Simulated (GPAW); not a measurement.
# Settings that the conductance of a C chain with an O atom bridging one bond needs

Aim: the cheapest settings that leave the conductance of a C chain with an O atom bridging one bond unchanged.

Main program and level: GPAW 26.7.0; GPAW LCAO, PAW setups; Landauer transmission from Green's functions with principal layers (ASE), zero bias.

This is a report of a sequence of runs, with most program output left out.

### Step 1. The structure

The cell holds 13 atoms: 12 C and 1 O. Cell: a = 9.000 Å, b = 9.000 Å, c = 15.560 Å, α = 90.0°, β = 90.0°, γ = 90.0°. Regions: left lead, 6 atoms (6 C); channel, 1 atom (1 O); right lead, 6 atoms (6 C). Vacuum lies along a and b. The structure is stacked along c, and the current runs across the ab planes.

### Step 2. The reference run

All settings start at ordinary values; they are then varied in turn, with meshes following the cell where its length changes.

run.py reads:

```python
import json
import numpy as np
from ase import Atoms
from ase.transport.calculators import TransportCalculator
from gpaw import GPAW, FermiDirac
from gpaw.lcao.tools import get_lcao_hamiltonian
from scipy.linalg import eigh

# The junction with lead layers at both ends, along the third cell vector
device = Atoms(
    ['C', 'C', 'C', 'C', 'C', 'C', 'O', 'C', 'C', 'C', 'C', 'C', 'C'],
    positions=[
        [4.50000, 4.50000, 0.64000],
        [4.50000, 4.50000, 1.92000],
        [4.50000, 4.50000, 3.20000],
        [4.50000, 4.50000, 4.48000],
        [4.50000, 4.50000, 5.76000],
        [4.50000, 4.50000, 7.04000],
        [5.40613, 4.50000, 7.78000],
        [4.50000, 4.50000, 8.52000],
        [4.50000, 4.50000, 9.80000],
        [4.50000, 4.50000, 11.08000],
        [4.50000, 4.50000, 12.36000],
        [4.50000, 4.50000, 13.64000],
        [4.50000, 4.50000, 14.92000]],
    cell=[[9.0, 0.0, 0.0], [0.0, 9.0, 0.0], [0.0, 0.0, 15.56]],
    pbc=True)

# One principal layer of the lead: the first 4 atoms of the device
lead = Atoms(
    ['C', 'C', 'C', 'C'],
    positions=[
        [4.50000, 4.50000, 0.64000],
        [4.50000, 4.50000, 1.92000],
        [4.50000, 4.50000, 3.20000],
        [4.50000, 4.50000, 4.48000]],
    cell=[[9.0, 0.0, 0.0], [0.0, 9.0, 0.0], [0.0, 0.0, 5.12]],
    pbc=True)

settings = dict(mode='lcao', basis='dzp', xc='PBE', h=0.18,
                occupations=FermiDirac(0.1), maxiter=250,
                mixer=dict(beta=0.1, nmaxold=8, weight=100.0),
                convergence=dict(density=0.0001))
energies = np.arange(-2, 2 + 1e-9, 0.05)
eta = 0.0001
n1, n2 = 1, 1
# k and -k transmit alike, so half of the mesh across the current serves
mesh = [(i, j) for i in range(n1) for j in range(n2) if (i, j) <= (-i % n1, -j % n2)]
weights = np.array([1 if (i, j) == (-i % n1, -j % n2) else 2 for i, j in mesh]) / (n1 * n2)

# [... helper functions left out ...]
fermi_lead = ground_state(lead, (1, 1, 22), 'lead.txt')
fermi_device = ground_state(device, (1, 1, 5), 'device.txt')
# [... loop over the mesh left out, but for ...]
        # Shift the lead onto the potential of the device's first layer
        shift = ((H[:, 0, 0] - H0[:, 0, 0]) / S0[0, 0]).real.mean()
# [...]
kT = 8.617333e-5 * 200
bias = [0.1, 0.2, 0.5, 1.0, 1.5, 2.0]
# [... integrals and printing left out ...]
```

On the command line:

```
$ OMP_NUM_THREADS=1 OPENBLAS_NUM_THREADS=1 python run.py
```

The job ended after 24 s (1 thread of Arm Neoverse V2, shared host; peak memory 0.75 GiB).

Numbers from this step:

* conductance: 0.4407 G₀
* largest coupling past the next principal layer: 1.00e-4 eV
* largest misfit of the first principal layer: 0.1403 eV
* shift that aligns the lead: -0.04518 eV
* basis functions of the junction: 169
* basis functions of a principal layer: 52
* transmission at the Fermi level (one spin): 0.4406

One spin. Transmission, zone mean against energy, zero at the Fermi level:

energy (eV), transmission, zone mean and a bar from the least value:
```
    -2.00      0.658 ##############################
    -1.85      0.650 #############################
    -1.70      0.641 ############################
    -1.60      0.634 ###########################
    -1.45      0.622 ##########################
    -1.30      0.608 #########################
    -1.15      0.593 #######################
    -1.05      0.582 ######################
    -0.90      0.564 ####################
    -0.75      0.545 ##################
    -0.60      0.524 ################
    -0.50      0.510 ###############
    -0.35      0.489 #############
    -0.20      0.468 ##########
    -0.05      0.447 ########
     0.00      0.441 ########
     0.05      0.434 #######
     0.20      0.416 #####
     0.35      0.401 ###
     0.50      0.387 ##
     0.60      0.380 #
     0.75      0.372 #
     0.90      0.368 
     1.05      0.367 
     1.15      0.368 
     1.30      0.373 #
     1.45      0.382 ##
     1.60      0.394 ###
     1.70      0.404 ####
     1.85      0.423 ######
     2.00      0.445 ########
```

Not self-consistent under bias; the bias window is split evenly. The current through one cell, from the zero-bias transmission by bias:

```
bias (V)  current through one cell, from the zero-bias transmission (μA)
   0.100                                                            3.41
   0.200                                                            6.83
   0.500                                                            17.1
   1.000                                                            34.4
   1.500                                                            51.9
   2.000                                                            69.9
```

Couplings past the next layer reach 1.0e-4 eV, small enough to drop; the matrix elements of the cell's first layer differ from the bulk lead's by up to 0.14 eV. That layer keeps its own values in the calculation, and only beyond it is the lead taken as perfect. The Fermi levels of lead and junction count from different zeros of potential, one for each periodic cell; with both set to zero, the small remaining shift is what aligns them. By hand: G = 0.4407 × 77.48 μS = 34.1 μS, a resistance of 29.3 kΩ; at 0.1 V a linear junction would pass 3.41 μA, and the integral over the bias window gives 3.41 μA.

### Step 3. Varying the lead periods between scatterer and principal layer, 9 atoms: buffer = 0

Lead periods next to the scatterer let its potential die away before the semi-infinite lead is joined.

System of this step: C chain with an O atom bridging one bond. The cell holds 9 atoms: 8 C and 1 O. Its edges and angles: a = 9.000 Å, b = 9.000 Å, c = 10.440 Å, α = 90.0°, β = 90.0°, γ = 90.0°. Regions: left lead, 4 atoms (4 C); channel, 1 atom (1 O); right lead, 4 atoms (4 C). Vacuum lies along a and b. The structure is stacked along c, and the current runs across the ab planes.

run.py: that of step 2 with these lines changed.

```diff
@@ -10,3 +10,3 @@
 device = Atoms(
-    ['C', 'C', 'C', 'C', 'C', 'C', 'O', 'C', 'C', 'C', 'C', 'C', 'C'],
+    ['C', 'C', 'C', 'C', 'O', 'C', 'C', 'C', 'C'],
     positions=[
@@ -16,12 +16,8 @@
         [4.50000, 4.50000, 4.48000],
-        [4.50000, 4.50000, 5.76000],
-        [4.50000, 4.50000, 7.04000],
-        [5.40613, 4.50000, 7.78000],
+        [5.40613, 4.50000, 5.22000],
+        [4.50000, 4.50000, 5.96000],
+        [4.50000, 4.50000, 7.24000],
         [4.50000, 4.50000, 8.52000],
-        [4.50000, 4.50000, 9.80000],
-        [4.50000, 4.50000, 11.08000],
-        [4.50000, 4.50000, 12.36000],
-        [4.50000, 4.50000, 13.64000],
-        [4.50000, 4.50000, 14.92000]],
-    cell=[[9.0, 0.0, 0.0], [0.0, 9.0, 0.0], [0.0, 0.0, 15.56]],
+        [4.50000, 4.50000, 9.80000]],
+    cell=[[9.0, 0.0, 0.0], [0.0, 9.0, 0.0], [0.0, 0.0, 10.44]],
     pbc=True)
@@ -52,3 +48,3 @@
 fermi_lead = ground_state(lead, (1, 1, 22), 'lead.txt')
-fermi_device = ground_state(device, (1, 1, 5), 'device.txt')
+fermi_device = ground_state(device, (1, 1, 7), 'device.txt')
 # [... loop over the mesh left out, but for ...]
```

The job ended after 19 s (1 thread; peak memory 0.58 GiB).

This step gave:

```
conductance                                 : 0.4409 G₀
largest misfit of the first principal layer : 7.993 eV
shift that aligns the lead                  : -0.1165 eV
basis functions of the junction             : 117
transmission at the Fermi level (one spin)  : 0.4409
```

One spin. Table of transmission, zone mean by energy, zero at the Fermi level:

energy (eV), transmission, zone mean and a bar from the least value:
```
   -2.000      0.674 ##############################
   -1.800      0.661 #############################
   -1.600      0.644 ###########################
   -1.400      0.625 #########################
   -1.200      0.603 #######################
   -1.000      0.579 #####################
   -0.800      0.552 ##################
   -0.600      0.524 ################
   -0.400      0.496 #############
   -0.200      0.468 ##########
    0.000      0.441 #######
    0.200      0.417 #####
    0.400      0.396 ###
    0.600      0.379 ##
    0.800      0.368 
    1.000      0.363 
    1.200      0.364 
    1.400      0.373 #
    1.600      0.388 ##
    1.800      0.410 ####
    2.000      0.438 #######
```

Not self-consistent under bias; the bias window is split evenly. Current through one cell, from the zero-bias transmission against bias:

```
bias (V)  current through one cell, from the zero-bias transmission (μA)
   0.100                                                            3.42
   0.200                                                            6.83
   0.500                                                            17.1
   1.000                                                            34.4
   1.500                                                            51.9
   2.000                                                            69.9
```

The conductance equals that of the base run to 0.2 %. Couplings past the next layer reach 1.0e-4 eV, small enough to drop; the matrix elements of the cell's first layer differ from the bulk lead's by up to 8.0 eV. That layer keeps its own values in the calculation, and only beyond it is the lead taken as perfect.

### Step 4. Varying the lead periods between scatterer and principal layer, 11 atoms: buffer = 1

System of this step: C chain with an O atom bridging one bond. The cell holds 11 atoms: 10 C and 1 O. Cell: a = 9.000 Å, b = 9.000 Å, c = 13.000 Å, α = 90.0°, β = 90.0°, γ = 90.0°. Regions: left lead, 5 atoms (5 C); channel, 1 atom (1 O); right lead, 5 atoms (5 C). Vacuum lies along a and b. The structure is stacked along c, and the current runs across the ab planes.

run.py: that of step 3 with these lines changed.

```diff
@@ -10,3 +10,3 @@
 device = Atoms(
-    ['C', 'C', 'C', 'C', 'O', 'C', 'C', 'C', 'C'],
+    ['C', 'C', 'C', 'C', 'C', 'O', 'C', 'C', 'C', 'C', 'C'],
     positions=[
@@ -16,8 +16,10 @@
         [4.50000, 4.50000, 4.48000],
-        [5.40613, 4.50000, 5.22000],
-        [4.50000, 4.50000, 5.96000],
+        [4.50000, 4.50000, 5.76000],
+        [5.40613, 4.50000, 6.50000],
         [4.50000, 4.50000, 7.24000],
         [4.50000, 4.50000, 8.52000],
-        [4.50000, 4.50000, 9.80000]],
-    cell=[[9.0, 0.0, 0.0], [0.0, 9.0, 0.0], [0.0, 0.0, 10.44]],
+        [4.50000, 4.50000, 9.80000],
+        [4.50000, 4.50000, 11.08000],
+        [4.50000, 4.50000, 12.36000]],
+    cell=[[9.0, 0.0, 0.0], [0.0, 9.0, 0.0], [0.0, 0.0, 13.0]],
     pbc=True)
@@ -48,3 +50,3 @@
 fermi_lead = ground_state(lead, (1, 1, 22), 'lead.txt')
-fermi_device = ground_state(device, (1, 1, 7), 'device.txt')
+fermi_device = ground_state(device, (1, 1, 6), 'device.txt')
 # [... loop over the mesh left out, but for ...]
```

It took 22 s on 1 thread; peak memory 0.66 GiB.

Numbers from this step:

* conductance: 0.4372 G₀
* largest misfit of the first principal layer: 0.5032 eV
* shift that aligns the lead: -0.08100 eV
* basis functions of the junction: 143
* transmission at the Fermi level (one spin): 0.4372

One spin. The transmission, zone mean by energy, zero at the Fermi level:

energy (eV), transmission, zone mean and a bar from the least value:
```
   -2.000      0.673 ##############################
   -1.800      0.658 ############################
   -1.600      0.640 ###########################
   -1.400      0.619 #########################
   -1.200      0.596 ######################
   -1.000      0.570 ####################
   -0.800      0.543 #################
   -0.600      0.516 ##############
   -0.400      0.488 ############
   -0.200      0.462 #########
    0.000      0.437 #######
    0.200      0.415 ####
    0.400      0.397 ###
    0.600      0.383 #
    0.800      0.375 
    1.000      0.372 
    1.200      0.375 
    1.400      0.384 #
    1.600      0.399 ###
    1.800      0.421 #####
    2.000      0.449 ########
```

Not self-consistent under bias; the bias window is split evenly. Current through one cell, from the zero-bias transmission against bias:

```csv
bias (V),"current through one cell, from the zero-bias transmission (μA)"
0.100,3.39
0.200,6.78
0.500,17.0
1.000,34.1
1.500,51.6
2.000,69.5
```

The conductance, 0.437 G₀, lies 0.8 % below that of the base run. Couplings past the next layer reach 1.0e-4 eV, small enough to drop; the matrix elements of the cell's first layer differ from the bulk lead's by up to 0.50 eV. That layer keeps its own values in the calculation, and only beyond it is the lead taken as perfect.

### Step 5. Lead periods between scatterer and principal layer, 17 atoms: buffer = 4

System of this step: C chain with an O atom bridging one bond. The cell holds 17 atoms: 16 C and 1 O. Its edges and angles: a = 9.000 Å, b = 9.000 Å, c = 20.680 Å, α = 90.0°, β = 90.0°, γ = 90.0°. Regions: left lead, 8 atoms (8 C); channel, 1 atom (1 O); right lead, 8 atoms (8 C). Vacuum lies along a and b. The structure is stacked along c, and the current runs across the ab planes.

run.py: that of step 4 with these lines changed.

```diff
@@ -10,3 +10,3 @@
 device = Atoms(
-    ['C', 'C', 'C', 'C', 'C', 'O', 'C', 'C', 'C', 'C', 'C'],
+    ['C', 'C', 'C', 'C', 'C', 'C', 'C', 'C', 'O', 'C', 'C', 'C', 'C', 'C', 'C', 'C', 'C'],
     positions=[
@@ -17,9 +17,15 @@
         [4.50000, 4.50000, 5.76000],
-        [5.40613, 4.50000, 6.50000],
-        [4.50000, 4.50000, 7.24000],
-        [4.50000, 4.50000, 8.52000],
-        [4.50000, 4.50000, 9.80000],
+        [4.50000, 4.50000, 7.04000],
+        [4.50000, 4.50000, 8.32000],
+        [4.50000, 4.50000, 9.60000],
+        [5.40613, 4.50000, 10.34000],
         [4.50000, 4.50000, 11.08000],
-        [4.50000, 4.50000, 12.36000]],
-    cell=[[9.0, 0.0, 0.0], [0.0, 9.0, 0.0], [0.0, 0.0, 13.0]],
+        [4.50000, 4.50000, 12.36000],
+        [4.50000, 4.50000, 13.64000],
+        [4.50000, 4.50000, 14.92000],
+        [4.50000, 4.50000, 16.20000],
+        [4.50000, 4.50000, 17.48000],
+        [4.50000, 4.50000, 18.76000],
+        [4.50000, 4.50000, 20.04000]],
+    cell=[[9.0, 0.0, 0.0], [0.0, 9.0, 0.0], [0.0, 0.0, 20.68]],
     pbc=True)
@@ -50,3 +56,3 @@
 fermi_lead = ground_state(lead, (1, 1, 22), 'lead.txt')
-fermi_device = ground_state(device, (1, 1, 6), 'device.txt')
+fermi_device = ground_state(device, (1, 1, 4), 'device.txt')
 # [... loop over the mesh left out, but for ...]
```

It took 34 s on 1 thread; peak memory 0.93 GiB.

One spin. Table of transmission, zone mean by energy, zero at the Fermi level:

energy (eV), transmission, zone mean and a bar from the least value:
```
    -2.00      0.650 ##############################
    -1.90      0.643 #############################
    -1.80      0.637 #############################
    -1.70      0.630 ############################
    -1.55      0.619 ###########################
    -1.45      0.612 ##########################
    -1.35      0.604 #########################
    -1.25      0.595 ########################
    -1.15      0.586 #######################
    -1.05      0.576 ######################
    -0.90      0.560 ####################
    -0.80      0.548 ###################
    -0.70      0.536 ##################
    -0.60      0.522 ################
    -0.50      0.509 ###############
    -0.40      0.495 #############
    -0.25      0.474 ###########
    -0.15      0.460 ##########
    -0.05      0.447 ########
     0.00      0.440 #######
     0.05      0.434 #######
     0.15      0.422 #####
     0.25      0.411 ####
     0.40      0.397 ###
     0.50      0.389 ##
     0.60      0.382 #
     0.70      0.377 #
     0.80      0.374 
     0.90      0.371 
     1.05      0.371 
     1.15      0.373 
     1.25      0.376 #
     1.35      0.380 #
     1.45      0.387 ##
     1.55      0.394 ###
     1.70      0.409 ####
     1.80      0.420 #####
     1.90      0.434 #######
     2.00      0.448 ########
```

The conductance equals that of the base run to 0.2 %. Couplings past the next layer reach 1.0e-4 eV, small enough to drop; the matrix elements of the cell's first layer differ from the bulk lead's by up to 0.061 eV. That layer keeps its own values in the calculation, and only beyond it is the lead taken as perfect.

### Step 6. Varying the lead periods between scatterer and principal layer, 21 atoms: buffer = 6

System of this step: C chain with an O atom bridging one bond. The cell holds 21 atoms: 20 C and 1 O. Its edges and angles: a = 9.000 Å, b = 9.000 Å, c = 25.800 Å, α = 90.0°, β = 90.0°, γ = 90.0°. Regions: left lead, 10 atoms (10 C); channel, 1 atom (1 O); right lead, 10 atoms (10 C). Vacuum lies along a and b. The structure is stacked along c, and the current runs across the ab planes.

run.py: that of step 5 with these lines changed.

```diff
@@ -10,3 +10,3 @@
 device = Atoms(
-    ['C', 'C', 'C', 'C', 'C', 'C', 'C', 'C', 'O', 'C', 'C', 'C', 'C', 'C', 'C', 'C', 'C'],
+    ['C', 'C', 'C', 'C', 'C', 'C', 'C', 'C', 'C', 'C', 'O', 'C', 'C', 'C', 'C', 'C', 'C', 'C', 'C', 'C', 'C'],
     positions=[
@@ -20,5 +20,5 @@
         [4.50000, 4.50000, 9.60000],
-        [5.40613, 4.50000, 10.34000],
-        [4.50000, 4.50000, 11.08000],
-        [4.50000, 4.50000, 12.36000],
+        [4.50000, 4.50000, 10.88000],
+        [4.50000, 4.50000, 12.16000],
+        [5.40613, 4.50000, 12.90000],
         [4.50000, 4.50000, 13.64000],
@@ -28,4 +28,8 @@
         [4.50000, 4.50000, 18.76000],
-        [4.50000, 4.50000, 20.04000]],
-    cell=[[9.0, 0.0, 0.0], [0.0, 9.0, 0.0], [0.0, 0.0, 20.68]],
+        [4.50000, 4.50000, 20.04000],
+        [4.50000, 4.50000, 21.32000],
+        [4.50000, 4.50000, 22.60000],
+        [4.50000, 4.50000, 23.88000],
+        [4.50000, 4.50000, 25.16000]],
+    cell=[[9.0, 0.0, 0.0], [0.0, 9.0, 0.0], [0.0, 0.0, 25.8]],
     pbc=True)
@@ -56,3 +60,3 @@
 fermi_lead = ground_state(lead, (1, 1, 22), 'lead.txt')
-fermi_device = ground_state(device, (1, 1, 4), 'device.txt')
+fermi_device = ground_state(device, (1, 1, 3), 'device.txt')
 # [... loop over the mesh left out, but for ...]
```

The job ended after 39 s (1 thread; peak memory 1.1 GiB).

One spin. The transmission, zone mean by energy, zero at the Fermi level:

```
energy (eV)  transmission, zone mean
     -2.000                    0.648
     -1.800                    0.633
     -1.600                    0.617
     -1.400                    0.602
     -1.200                    0.585
     -1.000                    0.567
     -0.800                    0.546
     -0.600                    0.522
     -0.400                    0.495
     -0.200                    0.468
      0.000                    0.442
      0.200                    0.419
      0.400                    0.400
      0.600                    0.386
      0.800                    0.377
      1.000                    0.374
      1.200                    0.377
      1.400                    0.385
      1.600                    0.399
      1.800                    0.419
      2.000                    0.445
```

The conductance, 0.442 G₀, lies 0.3 % above that of the base run. Couplings past the next layer reach 1.0e-4 eV, small enough to drop; the matrix elements of the cell's first layer differ from the bulk lead's by up to 0.035 eV. That layer keeps its own values in the calculation, and only beyond it is the lead taken as perfect.

### Step 7. Convergence in the lead periods between scatterer and principal layer

The runs and the base run on one axis.

This step: convergence of the conductance (GPAW 26.7.0).

Table of conductance by lead periods between scatterer and principal layer:

```
lead periods between scatterer and principal layer  conductance (G₀)
                                              0.00             0.441
                                              1.00             0.437
                                              2.00             0.441
                                              4.00             0.440
                                              6.00             0.442
```

(Continued in part 2 of 3.)

[Logs are printed without paths, hosts, clocks, repeated set-up lines and the standing remarks that a program may print on its own settings, such as how far it seeks lower states.]

[Hosts, paths, dates, database ids (printed as entryN), source tags and the programs' standing remarks are cut or masked in the printed files.]
